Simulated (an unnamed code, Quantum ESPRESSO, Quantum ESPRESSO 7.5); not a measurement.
# The work function of K(110), 5 layers, one monolayer of Si on longbridge sites, level by level

Wanted: work functions and the surface dipole of K(110), 5 layers, one monolayer of Si on longbridge sites at several levels.

Method: plane-wave DFT, PBE, GBRV ultrasoft pseudopotentials (geometry and cross-check by the unnamed code with PAW datasets; geometry under PBE), in Quantum ESPRESSO 7.5.

Most raw output is cut from this account.

**1. Set-up**

The cell holds 6 atoms: 5 K and 1 Si. Its edges and angles: a = 4.529 Å, b = 4.529 Å, c = 33.793 Å, α = 90.0°, β = 90.0°, γ = 70.5°. It derives from K. Vacuum lies along c.

**2. Relaxation with the unnamed code**

The geometry comes first, from a plane-wave PAW code, so that the later runs on this slab share one structure.

Contents of input.yaml:

```yaml
crystal:
  lattice:
    - [3.6981684656, -2.615, 0.0]
    - [3.6981684656, 2.615, 0.0]
    - [0.0, 0.0, 33.7926738624]
  atoms:
    - { symbol: K, position: [0.0, 0.0, 0.2456153672] }
    - { symbol: K, position: [0.5, 0.5, 0.3550523559] }
    - { symbol: K, position: [0.0, 0.0, 0.4644893445] }
    - { symbol: K, position: [0.5, 0.5, 0.5739263331] }
    - { symbol: K, position: [0.0, 0.0, 0.6833633218] }
    - { symbol: Si, position: [0.5, 0.5, 0.7348008107] }
kpoints:
  mp_grid: { grid: [6, 6, 1] }
hamiltonian:
  xc: pbe
scf:
  occupations: { method: fermi_dirac, width: 0.1 }
  convergence: { dr2_threshold: 1.0e-08 }
efield:
  axis: 3
  dipole_correction: true
  ramp_position: 0.97
  ramp_width: 0.04
relax:
  f_tol: 0.01
  constraints: [{ sites: [0, 1, 2] }]
output:
  write_potential: true
  write_density: true
  volumetric_format: npy
```

Started as:

```sh
$ dft run input.yaml --threads 4 --pin off --max-ram 8192MiB --backend cpu --events-out ev --progress --plain --runs-dir out
```

Elapsed: 12 s, on 4 threads of AMD EPYC 9R14 (Zen 4), shared host; peak memory 1 GiB.

The steps of the relaxation:

```tsv
step	energy less that of the first step (eV)	largest force component (eV/Å)
1	0.0000	0.0996
2	-0.0023	0.0731
3	-0.0050	0.0051
4	-0.0051	0.0026
```

Forces are held to the 4 operations that the run works with; a distortion that breaks them can't arise in this run.

The atoms that moved most (Å):

```tsv
atom	dx	dy	dz	length
Si6	0.000	0.000	0.051	0.051
K4	0.000	0.000	0.048	0.048
K5	0.000	0.000	-0.046	0.046
```

Final coordinates:

```xyz
6
Lattice="3.6982 -2.6150 0.0000 3.6982 2.6150 0.0000 0.0000 0.0000 33.7927" Properties=species:S:1:pos:R:3
K     0.0000    0.0000    8.3000
K     3.6982    0.0000   11.9982
K     0.0000    0.0000   15.6963
K     3.6982    0.0000   19.4421
K     0.0000    0.0000   23.0462
Si    3.6982    0.0000   24.8815
```

 Held were the atoms numbered 1, 2 and 3; the forces quoted are those on the free ones.

Numbers from this step:

```
free energy                     : -8321.5625 eV
energy at zero smearing         : -8321.4393 eV
smearing term TS                : 0.2464 eV
Fermi energy                    : -0.4040 eV
symmetry operations             : 4
work function of the upper face : 4.846 eV
work function of the lower face : 2.402 eV
dipole along the normal         : -0.2613 e·Å
```

**3. Ground state**

A dipole correction (tefield, dipfield, eamp = 0) lets each face keep its own vacuum level; its ramp sits in the vacuum at emaxpos, and symmetry is switched off.

Level of this step: plane-wave DFT, PBE, GBRV ultrasoft pseudopotentials (Quantum ESPRESSO 7.5).

Contents of scf.in:

```
&control
  prefix = 'scf'
  outdir = './out'
  pseudo_dir = './pseudo'
  calculation = 'scf'
  tprnfor = .true.
  tefield = .true.
  dipfield = .true.
/
&system
  ibrav = 0
  nat = 6
  ntyp = 2
  ecutwfc = 40
  ecutrho = 200
  occupations = 'smearing'
  smearing = 'mv'
  degauss = 0.02
  edir = 3
  emaxpos = 0.97
  eopreg = 0.04
  eamp = 0.0
/
&electrons
  conv_thr = 1e-07
  mixing_beta = 0.4
  electron_maxstep = 120
  mixing_mode = 'local-TF'
/
ATOMIC_SPECIES
  K   39.0983  k_pbe_v1.4.uspp.F.UPF
  Si  28.0850  si_pbe_v1.uspp.F.UPF
CELL_PARAMETERS angstrom
  3.69816846560000 -2.61500000000000 0.00000000000000
  3.69816846560000 2.61500000000000 0.00000000000000
  0.00000000000000 0.00000000000000 33.79267386240000
ATOMIC_POSITIONS crystal
  K   0.000000000000 0.000000000000 0.245615367200
  K   0.500000000000 0.500000000000 0.355052355900
  K   0.000000000000 0.000000000000 0.464489344500
  K   0.500000000000 0.500000000000 0.575335996806
  K   -0.000000000000 -0.000000000000 0.681989282534
  Si  0.500000000000 0.500000000000 0.736297600638
K_POINTS automatic
  6 6 1 0 0 0
```

Started as:

```sh
$ OMP_NUM_THREADS=1 mpirun -n 4 pw.x -nk 2 -in scf.in > scf.out
```

Read from the output:

- free energy: -4004.1034 eV
- Fermi energy: -0.3708 eV
- dipole along the normal: -0.2617 e·Å

Routines nest. By routine:

```tsv
routine	calls
PWSCF	1
electrons	1
c_bands	42
cegterg	420
h_psi	1964
fftw	73104
vloc_psi	1964
sum_band	42
newd	43
mix_rho	42
calbec	2424
ffts	4334
h_psi:calbec	1964
add_vuspsi	1964
```

The run needed 42 iterations to bring the estimated error under 1e-07 Ry; the largest force on any atom, held or free, is 0.01 eV/Å.

**4. Potential by pp.x**

The vacuum level is read from the electrostatic potential (plot_num = 11), averaged over planes.

Contents of pot.in:

```
&inputpp
  prefix = 'scf'
  outdir = './out'
  filplot = 'pot.dat'
  plot_num = 11
/
```

Started as:

```sh
$ OMP_NUM_THREADS=1 mpirun -n 4 pp.x -in pot.in > pot.out
```

Numbers from this step:

```
work function of the upper face                                       : 4.825 eV
slope of the potential above                                          : 1.09e-4 eV/Å
upper vacuum line continued to the top atoms, over the Fermi level    : 4.824 eV
work function of the lower face                                       : 2.374 eV
slope of the potential below                                          : -0.003284 eV/Å
lower vacuum line continued to the bottom atoms, over the Fermi level : 2.356 eV
```

Electrostatic potential energy of an electron, with the sawtooth; zero at the Fermi level. The potential energy, planar mean by z:

```tsv
z (Å)	potential energy, planar mean (eV)
0	2.99
1	2.38
2	2.38
3	2.37
4	2.36
5	2.30
6	2.03
7	0.967
8	-5.87
9	-1.08
10	1.77
11	0.491
12	-7.77
13	0.554
14	1.77
15	-1.11
16	-5.68
17	1.33
18	1.57
19	-3.90
20	-2.61
21	1.49
22	1.10
23	-6.62
24	0.178
25	-2.96
26	3.57
27	4.72
28	4.82
29	4.82
30	4.82
31	4.82
32	4.82
33	4.42
```

Electrostatic potential energy in the ca plane at fractional y = 0.500, with atoms of K and Si within 0.2 Å of it. With pseudopotentials it is smooth inside the atoms' cores, unlike the true potential.

Values in eV, 7 rows by 16 columns, each cell a mean:
```
  2   2   2   1   1   2   2   3   3   4   5   5   5   5   5   5
  2   2   0  -4  -2   2   3   3   0  -1   3   5   5   5   5   5
  2   2  -3 -31 -16   1   3   2 -16 -28   0   5   5   5   5   5
  2   2  -5 -41 -24   0   3   2 -26 -38  -2   4   5   5   5   5
  2   2  -2 -20 -10   1   3   3  -9 -17   2   5   5   5   5   5
  2   2   1  -1   0   2   2   3   2   2   4   5   5   5   5   5
  2   2   2   1   1   2   2   3   4   4   5   5   5   5   5   5
```
Columns run along c (16.0 Å, from fractional 0.47 to 0.95 of the cell; values clipped at the 3rd and 97th percentile), rows up along a (4.5 Å). Atoms in or near the plane, at fractional coordinates: K at (0.58, 0.50), Si at (0.74, 0.50).

The vacuum is flat to 3.3 meV/Å, so its level is well defined. Inside the slab the curve depends on the local part of the pseudopotentials; only the vacuum level has a meaning of its own.

**5. Macroscopic average**

A running mean over one period damps the atomic wiggles and leaves the mean of this pseudopotential's potential.

Contents of avg.in:

```
1
pot.dat
1.0
366
3
6.9885255627
```

Started as:

```sh
$ OMP_NUM_THREADS=1 average.x < avg.in > avg.out
```

Read from the output:

- average.x's running mean inside the slab, on the run's own zero: -1.600 eV
- mean potential by an exact Fourier window inside the slab, on the run's own zero: -1.600 eV

The potential energy (planar mean) oscillates, so the rows of the table below give means over windows of 2 Å about each position, cut where the curve ends. Its maxima inside the range that stand out by 2 % of the span (Å: eV): 10.2: 1.80, 13.8: 1.82, 17.5: 1.85, 21.4: 1.69, 24.0: 0.210, 32.7: 4.83. Its minima: 8.3: -7.92, 12.0: -7.85, 15.7: -7.85, 19.5: -7.85, 23.1: -6.62, 24.8: -3.28.

Electrostatic potential energy of an electron, with the sawtooth; zero at the Fermi level; window 3.6982 Å. Potential energy against z; means over each step:

```tsv
z (Å)	planar mean (eV)	running mean (eV)
0	2.48	3.04
2	2.38	2.44
4	2.36	2.31
6	1.91	1.06
8	-3.46	-1.27
10	1.16	-1.25
12	-3.47	-1.24
14	1.17	-1.22
16	-3.30	-1.22
18	0.780	-1.17
20	-2.91	-1.30
22	-0.350	-1.06
24	-2.41	-1.50
26	2.46	2.00
28	4.80	4.61
30	4.82	4.82
32	4.80	4.48
```

Where the running mean is not flat inside, average.x's window, rounded to the grid, doesn't match the spacings there.

**6. Valence density**

The density shows how far the electrons spill into the vacuum.

Contents of rho.in:

```
&inputpp
  prefix = 'scf'
  outdir = './out'
  filplot = 'rho.dat'
  plot_num = 0
/
```

Started as:

```sh
$ OMP_NUM_THREADS=1 mpirun -n 4 pp.x -in rho.in > rho.out
```

Read from the output:

- electrons by integration: 49.00 e

The valence density, planar mean oscillates, so the rows of the table below give means over windows of 3.7 Å about each position, cut where the curve ends. Its maxima inside the range that stand out by 2 % of the span (Å: e/Å³): 8.3: 0.351, 12.0: 0.350, 15.7: 0.350, 19.5: 0.351, 23.1: 0.359, 24.9: 0.115. Its minima: 10.2: 0.0171, 13.8: 0.0172, 17.5: 0.0167, 21.2: 0.0142, 24.5: 0.104.

Mean over planes. The valence density, planar mean by z; means over each step:

```tsv
z (Å)	valence density, planar mean (e/Å³)
1.85	2.2e-5
5.55	0.00640
9.25	0.126
12.95	0.126
16.65	0.125
20.35	0.126
24.05	0.169
27.75	0.00576
31.45	6.9e-7
```

Valence density in the ca plane at fractional y = 0.500, with atoms of K and Si within 0.2 Å of it. It is the smooth field of the valence electrons, not physical close to the nuclei.

Ten steps, logarithmic in the rise over the least value, from '0' (0.0 e/Å³) to '9' (3.2 e/Å³), each cell a mean:
```
00000000010000000000111111110000000000000000
00000001111110000001112222211000000000000000
00000011233321000011122334321100000000000000
00000012577642100011123455442100000000000000
00000124799963100011234544543210000000000000
00000125899974110111234557454210000000000000
00000125899974110111234545453210000000000000
00000113689852100011234555543100000000000000
00000012345421000011123444432100000000000000
00000001122211000001112233221000000000000000
00000000111100000000111122110000000000000000
00000000000000000000111111100000000000000000
```
Columns run along c (16.0 Å, from fractional 0.47 to 0.95 of the cell), rows up along a (4.5 Å). Atoms in or near the plane, at fractional coordinates: K at (0.58, 0.50), Si at (0.74, 0.50).

The density integrates to 49.000 electrons, as the 49 of the input ask.

**7. Projections on atomic orbitals**

projwfc.x splits the states by atom and orbital; the spilling says how much the atomic basis misses.

Contents of pdos.in:

```
&projwfc
  prefix = 'scf'
  outdir = './out'
  filpdos = 'pdos'
  Emin = -8.371
  Emax = 3.629
  DeltaE = 0.1
  ngauss = 0
  degauss = 0.01
/
```

Started as:

```sh
$ OMP_NUM_THREADS=1 mpirun -n 4 projwfc.x -in pdos.in > pdos.out
```

This step gave:

| Item | Value |
| --- | --- |
| spilling of the projection | 0.0018 |

Projected DOS an atom over height of the atomic layer and energy from the Fermi level. Columns are the atomic layers from the bottom up.

Values in states/eV, 22 rows by 6 columns, each cell a mean:
```
1.15 0.87 0.92 0.94 0.26 2.10
0.95 0.78 0.77 0.83 0.31 2.95
0.80 0.78 0.79 0.79 0.51 2.92
0.60 0.53 0.58 0.49 0.65 2.16
0.58 0.59 0.53 0.61 0.51 1.03
0.33 0.37 0.35 0.36 0.12 0.04
0.20 0.31 0.30 0.22 0.05 0.01
0.03 0.05 0.05 0.03 0.01 0.00
0.00 0.00 0.00 0.00 0.00 0.00
0.00 0.00 0.00 0.00 0.00 0.00
0.00 0.00 0.00 0.00 0.00 0.00
0.00 0.00 0.00 0.00 0.00 0.00
0.00 0.00 0.00 0.00 0.00 0.00
0.00 0.00 0.00 0.00 0.00 0.00
0.00 0.00 0.00 0.00 0.00 0.00
0.00 0.00 0.00 0.00 0.00 0.00
0.00 0.00 0.00 0.00 0.00 0.03
0.00 0.00 0.00 0.01 0.54 2.65
0.00 0.00 0.00 0.00 0.41 1.28
0.00 0.00 0.00 0.00 0.00 0.01
0.00 0.00 0.00 0.00 0.00 0.00
0.00 0.00 0.00 0.00 0.00 0.00
```
Columns: height of the atomic layer (Å) from 8.3 to 24.9 (not evenly spaced); rows upwards: energy from the Fermi level (eV) from -8.00 to 0.800.

The atomic orbitals miss 0.2 % of the occupied states; for empty states the projections can miss much more.

**8. Self-consistent run, with startingpot = atomic**

A first try, with the settings that serve most slabs.

Contents of esm.try.in:

```
&control
  prefix = 'esm'
  outdir = './out'
  pseudo_dir = './pseudo'
  calculation = 'scf'
  tprnfor = .true.
/
&system
  ibrav = 0
  nat = 6
  ntyp = 2
  ecutwfc = 40
  ecutrho = 200
  occupations = 'smearing'
  smearing = 'mv'
  degauss = 0.02
  assume_isolated = 'esm'
  esm_bc = 'bc1'
/
&electrons
  conv_thr = 1e-07
  mixing_beta = 0.4
  electron_maxstep = 120
  mixing_mode = 'local-TF'
/
ATOMIC_SPECIES
  K   39.0983  k_pbe_v1.4.uspp.F.UPF
  Si  28.0850  si_pbe_v1.uspp.F.UPF
CELL_PARAMETERS angstrom
  3.69816846560000 -2.61500000000000 0.00000000000000
  3.69816846560000 2.61500000000000 0.00000000000000
  0.00000000000000 0.00000000000000 33.79267386240000
ATOMIC_POSITIONS crystal
  K   0.000000000000 0.000000000000 -0.245341116719
  K   0.500000000000 0.500000000000 -0.135904128019
  K   0.000000000000 0.000000000000 -0.026467139419
  K   0.500000000000 0.500000000000 0.084379512886
  K   -0.000000000000 -0.000000000000 0.191032798615
  Si  0.500000000000 0.500000000000 0.245341116719
K_POINTS automatic
  6 6 1 0 0 0
```

Started as:

```sh
$ OMP_NUM_THREADS=1 mpirun -n 4 pw.x -nk 2 -in esm.try.in > esm.try.out
```

This try failed: “c_bands (1): too many bands are not converged”.

The message: “c_bands (1): too many bands are not converged”. The message is a late symptom: the SCF loop had diverged, with an estimated accuracy of 30.6 Ry in its last cycle.

**9. Self-consistent run**

A plain periodic run, loosely converged, makes a sound starting density. Its levels are not used.

esm.pre.in, as its differences from the input of step 8:

```diff
@@ -1,3 +1,3 @@
 &control
-  prefix = 'esm'
+  prefix = 'esm.pre'
   outdir = './out'
@@ -16,7 +16,5 @@
   degauss = 0.02
-  assume_isolated = 'esm'
-  esm_bc = 'bc1'
 /
 &electrons
-  conv_thr = 1e-07
+  conv_thr = 1e-05
   mixing_beta = 0.4
```

Started as:

```sh
$ OMP_NUM_THREADS=1 mpirun -n 4 pw.x -nk 2 -in esm.pre.in > esm.pre.out
```

This step gave:

| Property | Result |
| --- | --- |
| free energy | -4004.1279 eV |
| Fermi energy | -0.3366 eV |

**10. Self-consistent run: open boundaries by the effective screening medium**

The run with open boundaries is repeated, now from the density of the periodic run.

Open boundaries by another road: assume_isolated = 'esm' with bc1, the slab centred on z = 0.

esm.in, as its differences from the input of step 9:

```diff
@@ -1,3 +1,3 @@
 &control
-  prefix = 'esm.pre'
+  prefix = 'esm'
   outdir = './out'
@@ -16,5 +16,7 @@
   degauss = 0.02
+  assume_isolated = 'esm'
+  esm_bc = 'bc1'
 /
 &electrons
-  conv_thr = 1e-05
+  conv_thr = 1e-07
   mixing_beta = 0.4
@@ -22,2 +24,3 @@
   mixing_mode = 'local-TF'
+  startingpot = 'file'
 /
```

Started as:

```sh
$ cp -r out/esm.pre.save out/esm.save
$ OMP_NUM_THREADS=1 mpirun -n 4 pw.x -nk 2 -in esm.in > esm.out
```

Read from the output:

```
free energy                                                    : -4004.1035 eV
Fermi energy                                                   : -3.601 eV
vacuum line at the lower end of the cell, over the Fermi level : 2.369 eV
vacuum line at the upper end of the cell, over the Fermi level : 4.833 eV
```

The potential energy, planar mean oscillates, so the rows of the table below give means over windows of 3.7 Å about each position, cut where the curve ends. Its maxima inside the range that stand out by 2 % of the span (Å: eV): -6.5: 1.79, -2.7: 1.81, 0.9: 1.85, 4.8: 1.69, 7.4: 0.230. Its minima: -8.3: -7.90, -4.6: -7.85, -0.9: -7.80, 2.8: -7.85, 6.5: -6.66, 8.2: -3.26.

Electrostatic potential energy of an electron; zero at the Fermi level. The potential energy, planar mean by z; means over each step:

```tsv
z (Å)	potential energy, planar mean (eV)
-15.05	2.37
-11.35	2.07
-7.65	-1.32
-3.95	-1.24
-0.25	-1.22
3.45	-1.30
7.15	-2.01
10.85	4.46
14.55	4.83
```

The vacuum levels are read from the outermost 0.7 Å of the cell on either side.

The run needed 33 iterations to bring the estimated error under 1e-07 Ry; the largest force on any atom, held or free, is 0.02 eV/Å.

The upper level is 4.833 eV against 4.825 eV from the periodic run.

**11. SCF with pw.x: PBEsol, PseudoDojo norm-conserving**

Next, another level on the same atoms.

Level of this step: plane-wave DFT, PBEsol, PseudoDojo norm-conserving pseudopotentials (Quantum ESPRESSO 7.5).

dojo-pbesol.in, as its differences from the input of step 10:

```diff
@@ -1,3 +1,3 @@
 &control
-  prefix = 'esm'
+  prefix = 'dojo-pbesol'
   outdir = './out'
@@ -11,4 +11,4 @@
   ntyp = 2
-  ecutwfc = 40
-  ecutrho = 200
+  ecutwfc = 66
+  ecutrho = 264
   occupations = 'smearing'
@@ -24,7 +24,6 @@
   mixing_mode = 'local-TF'
-  startingpot = 'file'
 /
 ATOMIC_SPECIES
-  K   39.0983  k_pbe_v1.4.uspp.F.UPF
-  Si  28.0850  si_pbe_v1.uspp.F.UPF
+  K   39.0983  K.dojo-sr-pbesol-0.4.1-standard.upf
+  Si  28.0850  Si.dojo-sr-pbesol-0.4.1-standard.upf
 CELL_PARAMETERS angstrom
```

Started as:

```sh
$ OMP_NUM_THREADS=1 mpirun -n 4 pw.x -nk 2 -in dojo-pbesol.in > dojo-pbesol.out
```

Read from the output:

```
free energy                                                    : -4192.9396 eV
Fermi energy                                                   : -3.618 eV
vacuum line at the lower end of the cell, over the Fermi level : 2.396 eV
vacuum line at the upper end of the cell, over the Fermi level : 4.839 eV
```

The potential energy, planar mean oscillates, so the rows of the table below give means over windows of 3.75 Å about each position, cut where the curve ends. Its maxima inside the range that stand out by 2 % of the span (Å: eV): -6.5: 1.85, -2.7: 1.87, 1.0: 1.90, 4.8: 1.76, 7.4: 0.268. Its minima: -8.3: -9.64, -4.6: -9.59, -0.9: -9.51, 2.8: -9.58, 6.5: -8.36, 8.3: -3.30.

Electrostatic potential energy of an electron; zero at the Fermi level. Potential energy, planar mean against z; means over each step:

z (Å), potential energy, planar mean (eV) and a bar from the least value:
```
   -15.02       2.40 ###################
   -11.27       2.05 ##################
    -7.52      -1.47 ##
    -3.77      -1.39 ###
    -0.02      -1.36 ###
     3.73      -1.45 ##
     7.48      -1.99 
    11.23       4.68 #############################
    14.98       4.84 ##############################
```

The upper face goes from 4.833 eV (PBE, GBRV) to 4.839 eV, a change of +0.006 eV.

**12. SCF with pw.x: revPBE, GBRV ultrasoft**

Level of this step: plane-wave DFT, revPBE, GBRV ultrasoft pseudopotentials made under PBE (Quantum ESPRESSO 7.5). input_dft overrides the functional of the files.

gbrv-revpbe.in, as its differences from the input of step 11:

```diff
@@ -1,3 +1,3 @@
 &control
-  prefix = 'dojo-pbesol'
+  prefix = 'gbrv-revpbe'
   outdir = './out'
@@ -11,4 +11,5 @@
   ntyp = 2
-  ecutwfc = 66
-  ecutrho = 264
+  ecutwfc = 40
+  ecutrho = 200
+  input_dft = 'revpbe'
   occupations = 'smearing'
@@ -26,4 +27,4 @@
 ATOMIC_SPECIES
-  K   39.0983  K.dojo-sr-pbesol-0.4.1-standard.upf
-  Si  28.0850  Si.dojo-sr-pbesol-0.4.1-standard.upf
+  K   39.0983  k_pbe_v1.4.uspp.F.UPF
+  Si  28.0850  si_pbe_v1.uspp.F.UPF
 CELL_PARAMETERS angstrom
```

Started as:

```sh
$ OMP_NUM_THREADS=1 mpirun -n 4 pw.x -nk 2 -in gbrv-revpbe.in > gbrv-revpbe.out
```

Numbers from this step:

```
free energy                                                    : -4007.1633 eV
Fermi energy                                                   : -3.531 eV
vacuum line at the lower end of the cell, over the Fermi level : 2.292 eV
vacuum line at the upper end of the cell, over the Fermi level : 4.770 eV
```

Electrostatic potential energy of an electron; zero at the Fermi level. The potential energy, planar mean by z:

```tsv
z (Å)	potential energy, planar mean (eV)
-16	2.29
-15	2.29
-14	2.29
-13	2.28
-12	2.25
-11	2.10
-10	1.48
-9	-1.37
-8	-5.94
-7	1.21
-6	1.36
-5	-4.52
-4	-2.16
-3	1.60
-2	0.778
-1	-7.59
0	0.00262
1	1.75
2	-0.195
3	-7.35
4	0.662
5	1.51
6	-2.94
7	-1.74
8	-2.66
9	1.49
10	4.49
11	4.75
12	4.77
13	4.77
14	4.77
15	4.77
16	4.77
```

The upper face goes from 4.833 eV (PBE, GBRV) to 4.770 eV, a change of -0.063 eV.

(Part 1 of 2 ends here.)

[Logs are printed without paths, hosts, clocks, repeated set-up lines and the standing remarks that a program may print on its own settings, such as how far it seeks lower states.]

[Hosts, paths, dates, database ids (printed as entryN), source tags and the programs' standing remarks are cut or masked in the printed files.]

[Maps of the electrostatic potential energy from the unnamed code leave out the sawtooth potential of an applied field or a dipole correction, so their vacuum need not be flat; planar profiles and work functions include it.]
